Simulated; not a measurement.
## Collinear magnetic orders of 1 ML Fe on Ta(001), 1 substrate layers

Wanted: the moments of 1 ML Fe on Ta(001), 1 substrate layers and the energy of each order that was tried.

Method: PBE; plane-wave spin-polarised DFT, collinear, PAW, self-consistent single point; PAW set soft_1.

Most raw output is cut from this account.

In doubt: couplings from runs with rigid moments are approximate, which bears on exchange couplings and what follows from them.

### 1. Starting point

The cell holds 2 atoms: 1 Ta and 1 Fe. Cell: a = 3.303 Å, b = 3.303 Å, c = 15.335 Å, α = 90.0°, β = 90.0°, γ = 90.0°. pseudomorphic film on a typed substrate lattice, hard-sphere layer spacings, unrelaxed, 14 A of vacuum. Vacuum lies along c.

### 2. Order 1, typed as ferro +

The first start has every moment pointing the same way.

Contents of input.yaml:

```yaml
crystal:
  lattice:
    - [3.30256, 0.0, 0.0]
    - [0.0, 3.30256, 0.0]
    - [0.0, 0.0, 15.33526]
  atoms:
    - { symbol: Ta, position: [0.0, 0.0, 0.456464] }
    - { symbol: Fe, position: [0.5, 0.5, 0.543536], spin: 2.8 }
magnetization:
  spin_polarized: true
kpoints:
  mp_grid: { grid: [12, 12, 1] }
hamiltonian:
  xc: pbe
  pseudopotentials: { kind: paw, paw: { folder: soft_1 } }
scf:
  occupations: { method: fermi_dirac, width: 0.05 }
checkpoint:
  write: ground.run
  compress: false
  write_wavefunctions: false
  write_every: 100000
```

The run is started by

```console
> dft run input.yaml --threads 4 --pin off --max-ram 8192MiB --backend cpu --events-out ev --progress --plain --runs-dir out
```

Run time: 5.2 s. Hardware: 4 threads of Arm Neoverse V2, shared host; peak memory 0.49 GiB.

Site moment by atom:

| atom | site moment (μB) |
| --- | --- |
| Ta1 | -0.64 |
| Fe2 | 2.53 |

The run ends ferrimagnetic, with moments up to 2.53 μB.

### 3. Start 2: antiferro q=(1/2,1/2,0) +−

Wavevectors q are in fractions of the reciprocal vectors of the first cell as typed.

Now an order with opposed moments, at the same cutoff and smearing.

The cell is doubled to 4 atoms to hold this order.

input.yaml, the sections that differ from step 2:

```yaml
crystal:
  lattice:
    - [6.60512, 0.0, 0.0]
    - [3.30256, 3.30256, 0.0]
    - [0.0, 0.0, 15.33526]
  atoms:
    - { symbol: Ta, position: [0.0, 0.0, 0.456464] }
    - { symbol: Ta, position: [0.5, 0.0, 0.456464] }
    - { symbol: Fe, position: [0.0, 0.5, 0.543536], spin: 2.8 }
    - { symbol: Fe, position: [0.5, 0.5, 0.543536], spin: -2.8 }
kpoints:
  mp_grid: { grid: [6, 12, 1] }
# magnetization, hamiltonian, scf, checkpoint: as in step 2
```

The job ended after 9.4 s (4 threads; peak memory 0.8 GiB; 36 s of CPU time).

Site moment by atom:

| atom | site moment (μB) |
| --- | --- |
| Ta1 | 0.00 |
| Ta2 | 0.00 |
| Fe3 | 2.56 |
| Fe4 | -2.56 |

The run ends antiferromagnetic, with moments up to 2.56 μB, 0.551 meV an atom below the first run in free energy.

### 4. Order 3, typed as antiferro q=(0,1/2,0) +−

The density is converged from the given moments; the state reached depends on that start.

The cell is doubled to 4 atoms to hold this order.

This run holds the same structure in another cell (a 6.605 → 3.303 Å, b 4.671 → 6.605 Å, γ 45.0 → 90.0°).

input.yaml, the sections that differ from step 3:

```yaml
crystal:
  lattice:
    - [3.30256, 0.0, 0.0]
    - [0.0, 6.60512, 0.0]
    - [0.0, 0.0, 15.33526]
  atoms:
    - { symbol: Ta, position: [0.0, 0.0, 0.456464] }
    - { symbol: Ta, position: [0.0, 0.5, 0.456464] }
    - { symbol: Fe, position: [0.5, 0.25, 0.543536], spin: 2.8 }
    - { symbol: Fe, position: [0.5, 0.75, 0.543536], spin: -2.8 }
kpoints:
  mp_grid: { grid: [12, 6, 1] }
# magnetization, hamiltonian, scf, checkpoint: as in step 3
```

Run time: 19 s. Hardware: 4 threads; peak memory 0.94 GiB.

Site moment by atom:

| atom | site moment (μB) |
| --- | --- |
| Ta1 | 0.00 |
| Ta2 | 0.00 |
| Fe3 | 2.43 |
| Fe4 | -2.43 |

The run ends antiferromagnetic, with moments up to 2.43 μB, 9.24 meV an atom below the first run in free energy.

### 5. Ranking

Lowest of the starts tried; no proof of the ground state. Ranking, by row:

| typed order | final state | order kept | energy over the lowest (meV an atom) | energy (meV a magnetic atom) | largest moment (μB) | net moment (μB a cell) | atoms |
| --- | --- | --- | --- | --- | --- | --- | --- |
| antiferro q=(0,1/2,0) +- | antiferromagnetic | yes | 0 | 0 | 2.434 | 0 | 4 |
| antiferro q=(1/2,1/2,0) +- | antiferromagnetic | yes | 8.686 | 17.37 | 2.557 | 0 | 4 |
| ferro + | ferrimagnetic | yes | 9.237 | 18.47 | 2.531 | 1.535 | 2 |

### 6. Check by the couplings

Couplings from a run on the lowest state (rigid moments), for some of the shells:

| pair | distance (Å) | mean J (meV) | range within the shell (meV) |
| --- | --- | --- | --- |
| Fe–Fe | 3.30 | -6.72 | 3.1 |
| Fe–Fe | 4.67 | -6.93 | 0 |

With E = −Σ J e·e over ordered pairs, summed pair by pair out to 6.61 Å, the orders cost (meV a magnetic atom):

| typed order | self-consistent | from the couplings |
| --- | --- | --- |
| antiferro q=(0,1/2,0) +- | 0.0 | 0.0 |
| antiferro q=(1/2,1/2,0) +- | 17.4 | 22.4 |
| ferro + | 18.5 | 76.1 |

### 7. Results

```json
{"lowest state found": "antiferromagnetic (typed antiferro q=(0,1/2,0) +−)", "largest site moment in that state": "2.43 μB", "net moment a cell in that state": "0 μB", "next state": "antiferromagnetic, 17.4 meV a magnetic atom higher"}
```

What this shows: Of the runs that finished, the antiferromagnetic state from the start «antiferro q=(0,1/2,0) +−» lies lowest, with moments up to 2.43 μB, 17 meV a magnetic atom below the next, another antiferromagnetic state. The moments on Fe change by no more than 5 % between the orders, so they keep their size. A coupling run on the lowest state with moments reads a negative rotation (-32 meV a cell at q = (-0.50, 0.00, 0.00) of its cell, a point of a coarse mesh), so another order, collinear or not, may lie lower; for orders in the ranking the self-consistent energies outweigh this reading. The couplings rank the orders as the self-consistent runs do, but miss their sizes by more than the largest. These are free energies at a smearing of 0.05 eV.

**Limits.** Only free energies at a smearing of 0.05 eV are compared; with states at the Fermi level the differences shift at zero width. Only the starts of this study were tried; further patterns, canted and longer-period orders are not in the ranking.

[Logs and program files are shortened in this print: banners, set-up blocks, solver, clock and traceback lines can be left out without a mark of their own.]

[Logs are printed without paths, hosts, clocks, repeated set-up lines and the standing remarks that a program may print on its own settings, such as how far it seeks lower states.]

[Hosts, paths, dates, database ids (printed as entryN), source tags and the programs' standing remarks are cut or masked in the printed files.]

[Where a cell is said to come from a database of computed structures, the database is the Materials Project.]
